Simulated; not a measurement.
# 1T-TiS2 monolayer in a perpendicular field, part 2 of 2

Aim: how the 1T-TiS2 monolayer screens a field along its normal, and what the field does to its bands. A positive field points along +c.

Plane-wave DFT, PBE-D3(BJ), built-in PAW (set soft_1); PAW set soft_1.

So far. Step 2 (Relaxing the slab): The lattice constant a goes from 3.410 to 3.369 Å.

## (3) Atoms held, field 0

A sawtooth potential applies the field, turning back in the middle of the vacuum. With the dipole correction the typed value is the field outside the slab. The induced dipole is small, so the SCF threshold is tight.

The cell differs from the one that the last finished run ended in (c 37.214 → 20.864 Å).

input.yaml reads:

```yaml
crystal:
  lattice:
    - [3.3693185202, 0.0, 0.0]
    - [-1.6846592601, 2.9179154319, 0.0]
    - [0.0, 0.0, 20.8635799475]
  atoms:
    - { symbol: S, position: [0.6666666667, 0.3333333333, 0.4313737155] }
    - { symbol: Ti, position: [0.0, 0.0, 0.5] }
    - { symbol: S, position: [0.3333333333, 0.6666666667, 0.5686262845] }
kpoints:
  mp_grid: { grid: [18, 18, 1] }
  band_path:
    path: [[0, 0, 0], [0.5, 0, 0], [0.33333333, 0.33333333, 0], [0, 0, 0]]
    npoints: 16
hamiltonian:
  xc: pbe
  dispersion: d3bj
  pseudopotentials: { kind: paw, paw: { folder: soft_1 } }
scf:
  occupations: { method: fermi_dirac, width: 0.02585 }
  convergence: { dr2_threshold: 1.0e-10 }
efield:
  axis: 3
  dipole_correction: true
  ramp_position: 0.97
  ramp_width: 0.06
  amplitude: 0
output:
  dos: { projected: true, e_range: [-6, 5] }
  write_potential: true
  write_density: true
  volumetric_format: npy
  elf: true
```

The run is started by

```sh
dft run input.yaml --threads 2 --pin off --max-ram 3072MiB --backend cpu --events-out ev --progress --plain --runs-dir out
```

Numbers of over 12 decimals in the logs are rounded to 6 here.

Log:

```text
[...]
Crystal: 3 atoms, lattice volume = 205.118 Å³
Basis set: ecut = 420 eV, 4029 PW (Γ)
Bands: 16, of which v1, the nominal top of the filled ones, is band 12 counted from 1 (11 counted from 0)
Symmetry: 6 space group operations
k-points: 37 of 324 (time reversal used)
[...]
SCF iter   1: F=—  HF=-4309.429690 eV  |F-HF|=—  |Δ(HF+E_count)|=         —  Δρ=3.78e-2  dr2=3.77e0  ethr=3.10e-3  p=0.000 e·Å  D=1.67e-14 V/Å  ΔV_dip=-0.00 eV  dr2_dipole=1.37e-9  V_vac-E_F(+/−)=7.14/7.14 eV  ⟨swp⟩=11.4  Hψ=4750  notcnv=0
efield: sawtooth ramp at fractional position 0.9700 (set: `efield.ramp_position`, or a place that a band, a saddle search or an elastic batch's reference lends), width 0.0600; the density the first Hamiltonian is built on has a dipole p = 0.000 e·Å; the dipole correction subtracts the counter field D = 1.67e-14 V/Å, which shifts the + side's vacuum level by -0.00 eV against the − side's; the planar-averaged density in the ramp window peaks in size at 9.5e-7 e/Å³
[...]
SCF iter   2: F=—  HF=-4310.087136 eV  |F-HF|=—  |Δ(HF+E_count)|=   6.57e-1  Δρ=7.25e-2  dr2=2.01e1  ethr=3.10e-3  p=0.000 e·Å  D=2.46e-5 V/Å  ΔV_dip=-0.00 eV  dr2_dipole=7.50e-8  V_vac-E_F(+/−)=7.06/7.06 eV  ⟨swp⟩=4.2  Hψ=1949  notcnv=0  recentre
[...]
SCF iter  12: F=-4308.515433 eV  HF=-4308.515433 eV  |F-HF|=3.64e-11  |Δ(HF+E_count)|=  4.82e-11  Δρ=9.98e-8  dr2=5.50e-11  ethr=1.00e-12  p=-0.000 e·Å  D=-1.05e-7 V/Å  ΔV_dip=0.00 eV  dr2_dipole=5.75e-13  V_vac-E_F(+/−)=5.74/5.74 eV  ⟨swp⟩=2.6  Hψ=1295  notcnv=0
SCF 1 converged in 12 iterations: F = -4308.515433 eV  dr2 = 5.50e-11
[...]
NSCF: frozen V_eff on 49 k-points
efield: sawtooth ramp at fractional position 0.9700 (kept from the solve that this one continues, or follows in the run), width 0.0600; the density the first Hamiltonian is built on has a dipole p = -0.000 e·Å; the dipole correction subtracts the counter field D = -1.05e-7 V/Å, which shifts the + side's vacuum level by +0.00 eV against the − side's; the planar-averaged density in the ramp window peaks in size at 7.5e-7 e/Å³
[...]
SCF converged after 12 iterations
Free energy (F): -4308.515433 eV
[...]
Internal energy: -4308.514555 eV  (E = F + TS)
E sigma→0 (E₀):  -4308.514994 eV
Entropy (-TS):   -0.000878 eV (-0.293 meV/atom)
Fermi energy:    -1.961169 eV
Dipole field:    D = 0.000001 V/Å  (p = 0.000001 e·Å, saw-weighted, corrected)
Work function:   Φ+ = 5.7425 eV   Φ− = 5.7426 eV
Levels:          The Fermi level and band energies are counted from a zero that moves with the ramp; work functions are not
[...]
--- Band table (eV; the first three rows and the last of 37) ---
  k-point 0: bands = [... 8 lower, -4.6778, -3.4698, -1.8578, -1.8578, -1.4742, -1.4742, -0.9022, 1.7285]
  k-point 1: bands = [... 8 lower, -4.6646, -3.3525, -2.2616, -2.1052, -1.3346, -1.2339, -0.8146, 1.5790]
  k-point 2: bands = [... 8 lower, -4.6291, -3.1362, -2.9605, -2.4579, -1.3115, -0.9061, -0.6143, 1.2632]
  k-point 36: bands = [... 8 lower, -6.0466, -4.6770, -4.4170, -4.4170, -0.7213, -0.2945, -0.2945, 1.3400]
```

The job ended after 12 s (2 threads of Arm Neoverse V1, shared host; peak memory 0.47 GiB).

Numbers from this step:

```
energy at zero smearing   : -4308.5150 eV
work function, upper face : 5.743 eV
dipole along the normal   : 1.02e-6 e·Å
```

Running mean over a fixed 2.8 Å (it still follows the layers) of the planar mean; the ramp of the sawtooth is left out. The electron's electrostatic potential energy less the Fermi level by z:

| z (Å) | electron's electrostatic potential energy less the Fermi level (eV) |
| --- | --- |
| 3.0 | 5.74 |
| 3.5 | 5.74 |
| 4.0 | 5.74 |
| 4.5 | 5.74 |
| 5.0 | 5.74 |
| 5.5 | 5.74 |
| 6.0 | 5.71 |
| 6.5 | 5.59 |
| 7.0 | 5.00 |
| 7.5 | 3.18 |
| 8.0 | 0.824 |
| 8.5 | -1.44 |
| 9.0 | -4.11 |
| 9.5 | -6.69 |
| 10.0 | -7.83 |
| 10.5 | -7.97 |
| 11.0 | -7.68 |
| 11.5 | -6.08 |
| 12.0 | -3.33 |
| 12.5 | -0.810 |
| 13.0 | 1.47 |
| 13.5 | 3.78 |
| 14.0 | 5.26 |
| 14.5 | 5.65 |
| 15.0 | 5.72 |
| 15.5 | 5.74 |
| 16.0 | 5.74 |
| 16.5 | 5.74 |
| 17.0 | 5.74 |
| 17.5 | 5.74 |

The density of states has structure finer than the step of the table below, so its rows give means over 0.2 eV, whole bins alone (the curve runs from -6 to 2.02 eV). Peaks (eV: height): -4.15: 9.89, -3.82: 5.03, -2.80: 17.0, -2.66: 9.76, -1.97: 6.27, 1.58: 11.7, 1.91: 11.3.

Density of states against energy, zero at the Fermi level; means over each step:

energy (eV), density of states (states/eV a cell) and a bar:
```
     -5.6        0.0 
     -5.4        0.0 
     -5.2        0.9 ####
     -5.0        1.0 #####
     -4.8        1.1 #####
     -4.6        2.1 ##########
     -4.4        1.8 #########
     -4.2        5.6 ###########################
     -4.0        3.0 ##############
     -3.8        2.7 #############
     -3.6        0.8 ####
     -3.4        1.2 #####
     -3.2        3.2 ###############
     -3.0        3.8 ##################
     -2.8        6.3 ##############################
     -2.6        5.4 ##########################
     -2.4        2.2 ##########
     -2.2        1.8 #########
     -2.0        3.3 ################
     -1.8        2.4 ############
     -1.6        2.4 ###########
     -1.4        3.1 ###############
     -1.2        2.2 ##########
     -1.0        2.0 ##########
     -0.8        0.7 ###
     -0.6        0.4 ##
     -0.4        0.3 #
     -0.2        0.2 #
      0.0        0.3 ##
      0.2        1.3 ######
      0.4        1.6 ########
      0.6        2.9 ##############
      0.8        2.4 ###########
      1.0        1.5 #######
      1.2        1.6 ########
      1.4        3.1 ###############
      1.6        6.0 ############################
      1.8        5.1 ########################
```

Projected DOS per atom over height of the atomic layer and energy from the Fermi level. Layers: S Ti S from below.

Ten even steps from '0' (0.00 states/eV) to '9' (4.37 states/eV), each cell a mean:
```
090
191
020
050
020
000
000
000
202
202
202
101
333
333
111
101
313
212
101
000
000
000
```
Columns: height of the atomic layer (Å) from 9 to 11.9; rows upwards: energy from the Fermi level (eV) from -5.96 to 1.96.

The electronic bands at the labelled points (eV, zero at the Fermi level):

| point | band 9 | band 10 | band 11 | band 12 | band 13 | band 14 | band 15 | band 16 |
| --- | --- | --- | --- | --- | --- | --- | --- | --- |
| Γ | -2.72 | -1.51 | 0.10 | 0.10 | 0.49 | 0.49 | 1.06 | 3.69 |
| halfway | -2.94 | -2.58 | -1.16 | -1.11 | 0.37 | 1.55 | 1.76 | 2.98 |
| M | -2.92 | -2.72 | -1.97 | -1.33 | 0.02 | 1.58 | 2.00 | 3.68 |
| halfway | -2.99 | -2.84 | -2.39 | -2.06 | 0.76 | 1.65 | 1.84 | 3.14 |
| K | -4.09 | -2.72 | -2.46 | -2.46 | 1.24 | 1.67 | 1.67 | 3.30 |
| halfway | -3.29 | -2.46 | -2.05 | -1.12 | 0.81 | 1.32 | 1.90 | 2.88 |
| Γ | -2.72 | -1.51 | 0.10 | 0.10 | 0.49 | 0.49 | 1.06 | 3.69 |

The electronic bands as a text plot (rows in eV, shown from -5.3 to 2.8 only):

```
    2.6 |                                        **
    2.3 |
    1.9 |           *****************          ********
    1.6 |      **********************************      *****
    1.3 |  ******                      ********  **************
    0.9 |****                       ***        ********     *****
    0.6 |**********               **                   **********
    0.3 |*         ******      ***                              *
   -0.1 | **             ******                                *
   -0.4 |  ****                                             ***
   -0.8 |   *  **                                         ***
   -1.1 |   *********                               *********
   -1.4 |***         ***********                 ***   ** ** ****
   -1.8 |      *        ****    **             **     *  *
   -2.1 |       *           **********      ***     ** **
   -2.4 |       ******             **********    ******
   -2.8 |*******   *  *****************************    **********
   -3.1 |   ***     * ******       **          ****   *     *
   -3.5 |      **    *               **      **    ***   ***
   -3.8 |        *******               *  ***      ******
   -4.1 |       *****   ****************************** ***
   -4.5 |   ****     ***              *** ******          *****
   -4.8 |***            *           **                         **
   -5.1 |                ***********
         Γ                   M           K                      Γ
```

Valence density in the ca plane at fractional y = 0.000, with atoms of Ti within 0.2 Å of it. It is the smooth field of the valence electrons, not physical close to the nuclei.

Ten steps, logarithmic in the rise over the least value, from '0' (0 e/Å³) to '9' (11 e/Å³), each cell a mean:
```
00000000000000000001125898521100000000000000
00000000000000000011223565322100000000000000
00000000000000000012222232222210000000000000
00000000000000000123332222233221000000000000
00000000000000000123332212333321000000000000
00000000000000000012332222233210000000000000
00000000000000000012223444322110000000000000
00000000000000000001124787421100000000000000
00000000000000000000126998521000000000000000
```
Columns run along c (16.0 Å, from fractional 0.08 to 0.85 of the cell), rows up along a (3.4 Å). Atoms in or near the plane, at fractional coordinates: Ti at (0.50, 0.00).

Electrostatic potential energy in the ca plane at fractional y = 0.000, with atoms of Ti within 0.2 Å of it. With pseudopotentials it is smooth inside the atoms' cores, unlike the true potential.

Values in eV, 5 rows by 16 columns, each cell a mean:
```
  4   4   4   4   4   4   3  -2 -29 -24   0   3   4   4   4   4
  4   4   4   4   4   4   2  -2  -8  -6  -2   3   4   4   4   4
  4   4   4   4   4   4   1  -5  -2  -2  -4   2   4   4   4   4
  4   4   4   4   4   4   2  -2 -14 -11  -1   3   4   4   4   4
  4   4   4   4   4   4   3  -3 -32 -27   0   3   4   4   4   4
```
Columns run along c (16.0 Å, from fractional 0.08 to 0.85 of the cell; values clipped at the 3rd and 97th percentile), rows up along a (3.4 Å). Atoms in or near the plane, at fractional coordinates: Ti at (0.50, 0.00).

ELF in the ca plane at fractional y = 0.000, with atoms of Ti within 0.2 Å of it. It is the smooth field of the valence electrons, not physical close to the nuclei.

Ten even steps from '0' (0.00) to '9' (0.80), each cell a mean:
```
00000000000000000001115989411100000000000000
00000000000000000124432575234421000000000000
00000000000000002468874111478863100000000000
00000000000000013689997324899986310000000000
00000000000000014799998425899997410000000000
00000000000000012579986212699975210000000000
00000000000000001246752333257642000000000000
00000000000000000012214888312210000000000000
00000000000000000000005878400000000000000000
```
Columns run along c (16.0 Å, from fractional 0.08 to 0.85 of the cell), rows up along a (3.4 Å). Atoms in or near the plane, at fractional coordinates: Ti at (0.50, 0.00).

The work function of the upper face is 5.74 eV.

## (4) Single point, field 0.1 V/Å

Edit input.yaml of step 3 so:

```diff
@@ -24,7 +24,6 @@
   dipole_correction: true
-  ramp_position: 0.97
-  ramp_width: 0.06
-  amplitude: 0
+  ramp_position: 0.9401
+  ramp_width: 0.1198
+  amplitude: 0.1
 output:
-  dos: { projected: true, e_range: [-6, 5] }
   write_potential: true
@@ -32,2 +31 @@
   volumetric_format: npy
-  elf: true
```

Log:

```text
[...]
Crystal: 3 atoms, lattice volume = 205.118 Å³
Basis set: ecut = 420 eV, 4029 PW (Γ)
Bands: 16, of which v1, the nominal top of the filled ones, is band 12 counted from 1 (11 counted from 0)
Symmetry: 6 space group operations
k-points: 37 of 324 (time reversal used)
[...]
--- Band table (eV; the first three rows and the last of 37) ---
  k-point 0: bands = [... 8 lower, -4.6782, -3.4703, -1.8582, -1.8582, -1.4745, -1.4745, -0.9026, 1.7282]
  k-point 1: bands = [... 8 lower, -4.6650, -3.3529, -2.2619, -2.1055, -1.3350, -1.2342, -0.8150, 1.5786]
  k-point 2: bands = [... 8 lower, -4.6295, -3.1366, -2.9608, -2.4583, -1.3118, -0.9064, -0.6147, 1.2628]
  k-point 36: bands = [... 8 lower, -6.0470, -4.6773, -4.4269, -4.4078, -0.7217, -0.2954, -0.2943, 1.3369]
[key lines of the parts left out:]
SCF converged after 12 iterations
Free energy (F): -4308.516749 eV
Fermi energy:    -1.961499 eV
Dipole field:    D = 0.023226 V/Å  (p = 0.026328 e·Å, saw-weighted, corrected)
```

It took 11 s on 2 threads; peak memory 0.43 GiB; 22 s of CPU time.

The dipole is 0.0263 e·Å.

## (5) Single point, field -0.1 V/Å

Edit input.yaml of step 4 so:

```diff
@@ -26,3 +26,3 @@
   ramp_width: 0.1198
-  amplitude: 0.1
+  amplitude: -0.1
 output:
```

Log:

```text
[...]
Crystal: 3 atoms, lattice volume = 205.118 Å³
Basis set: ecut = 420 eV, 4029 PW (Γ)
Bands: 16, of which v1, the nominal top of the filled ones, is band 12 counted from 1 (11 counted from 0)
Symmetry: 6 space group operations
k-points: 37 of 324 (time reversal used)
[...]
--- Band table (eV; the first three rows and the last of 37) ---
  k-point 0: bands = [... 8 lower, -4.6782, -3.4703, -1.8582, -1.8582, -1.4745, -1.4745, -0.9026, 1.7282]
  k-point 1: bands = [... 8 lower, -4.6650, -3.3529, -2.2619, -2.1055, -1.3350, -1.2342, -0.8150, 1.5786]
  k-point 2: bands = [... 8 lower, -4.6295, -3.1366, -2.9608, -2.4583, -1.3118, -0.9064, -0.6147, 1.2628]
  k-point 36: bands = [... 8 lower, -6.0470, -4.6773, -4.4269, -4.4078, -0.7217, -0.2954, -0.2943, 1.3369]
[key lines of the parts left out:]
SCF converged after 12 iterations
Free energy (F): -4308.516749 eV
Fermi energy:    -1.961498 eV
Dipole field:    D = -0.023225 V/Å  (p = -0.026327 e·Å, saw-weighted, corrected)
```

Wall time 11 s (2 threads); peak memory 0.43 GiB; 22 s of CPU time.

The dipole is -0.0263 e·Å.

## (6) Response, atoms held

This step: plane-wave DFT, PBE-D3(BJ), built-in PAW (set soft_1); response to a field along the normal, atoms held; PAW set soft_1.

The dipoles give the slope, and the difference of two potentials shows where the field is screened.

Numbers from this step:

| Item | Value |
| --- | --- |
| equivalent conductor thickness p/(ε₀AE) | 4.846 Å |
| distance between the outer atoms | 2.864 Å |

The dipole of the cell by applied field:

| applied field (V/Å) | dipole of the cell (e·Å) |
| --- | --- |
| -0.1000 | -0.0263 |
| 0.0000 | 1.0e-6 |
| 0.1000 | 0.0263 |

Local field over the applied field, running mean. From the potentials at -0.1 and 0.1 V/Å; running mean over 2.5 Å. Table of local field over applied field by z:

z (Å), local field over applied field and a bar:
```
      4.5      0.999 ##############################
      5.0      0.997 ##############################
      5.5      0.992 ##############################
      6.0      0.975 #############################
      6.5      0.931 ############################
      7.0      0.832 #########################
      7.5      0.675 ####################
      8.0      0.496 ##############
      8.5      0.316 #########
      9.0      0.168 ####
      9.5      0.080 #
     10.0      0.043 
     10.5      0.035 
     11.0      0.050 
     11.5      0.097 ##
     12.0      0.203 #####
     12.5      0.364 ##########
     13.0      0.545 ################
     13.5      0.722 #####################
     14.0      0.866 ##########################
     14.5      0.948 ############################
     15.0      0.982 #############################
     15.5      0.994 ##############################
     16.0      0.998 ##############################
     16.5      0.999 ##############################
```

Electrons, planar mean, per unit field. Induced electron density against z:

| z (Å) | induced electron density (e/Å³ per V/Å) |
| --- | --- |
| 4.5 | 2.9e-6 |
| 5.0 | 1.0e-5 |
| 5.5 | 3.3e-5 |
| 6.0 | 1.1e-4 |
| 6.5 | 3.2e-4 |
| 7.0 | 9.1e-4 |
| 7.5 | 0.00223 |
| 8.0 | 0.00380 |
| 8.5 | 0.00254 |
| 9.0 | 5.7e-4 |
| 9.5 | 4.8e-4 |
| 10.0 | -7.4e-4 |
| 10.5 | 1.3e-4 |
| 11.0 | 6.0e-4 |
| 11.5 | -6.9e-4 |
| 12.0 | -7.3e-4 |
| 12.5 | -0.00327 |
| 13.0 | -0.00349 |
| 13.5 | -0.00178 |
| 14.0 | -6.9e-4 |
| 14.5 | -2.4e-4 |
| 15.0 | -7.9e-5 |
| 15.5 | -2.4e-5 |
| 16.0 | -7.2e-6 |
| 16.5 | -2.1e-6 |

By hand: between -0.1 and 0.1 V/Å the dipole changes by 0.05265 e·Å, a slope of 0.2633 e·Å²/V. A perfect conductor of thickness t has p = ε₀AEt, so t = 180.95 × 0.2633 / 9.831 = 4.85 Å (e/ε₀ = 180.95 V·Å, A in Å²).

The induced dipole is that of a conductor 4.85 Å thick.

## (7) Results

| Property | Result |
| --- | --- |
| gap without field | none |
| work function, upper face | 5.74 eV |
| equivalent conductor thickness, atoms held | 4.85 Å |

**Reading.** The induced dipole equals that of a perfect conductor 4.85 Å thick, while the outer atoms lie 2.86 Å apart. There is no gap over 0.03 eV, with or without the field. The main runs have no spin polarisation; a magnetic state could lie lower and would change these results.

[Logs are printed without paths, hosts, clocks, repeated set-up lines and the standing remarks that a program may print on its own settings, such as how far it seeks lower states.]

[Hosts, paths, dates, database ids (printed as entryN), source tags and the programs' standing remarks are cut or masked in the printed files.]

[Maps of the electrostatic potential energy from the program leave out the sawtooth potential of an applied field or a dipole correction, so their vacuum need not be flat; planar profiles and work functions include it.]

[The density of states shown here was stored with 400 of the rows of the run's finer table, so its peaks can read low, often by over a quarter, or be missed, and its means over a window can be off by a tenth or more.]
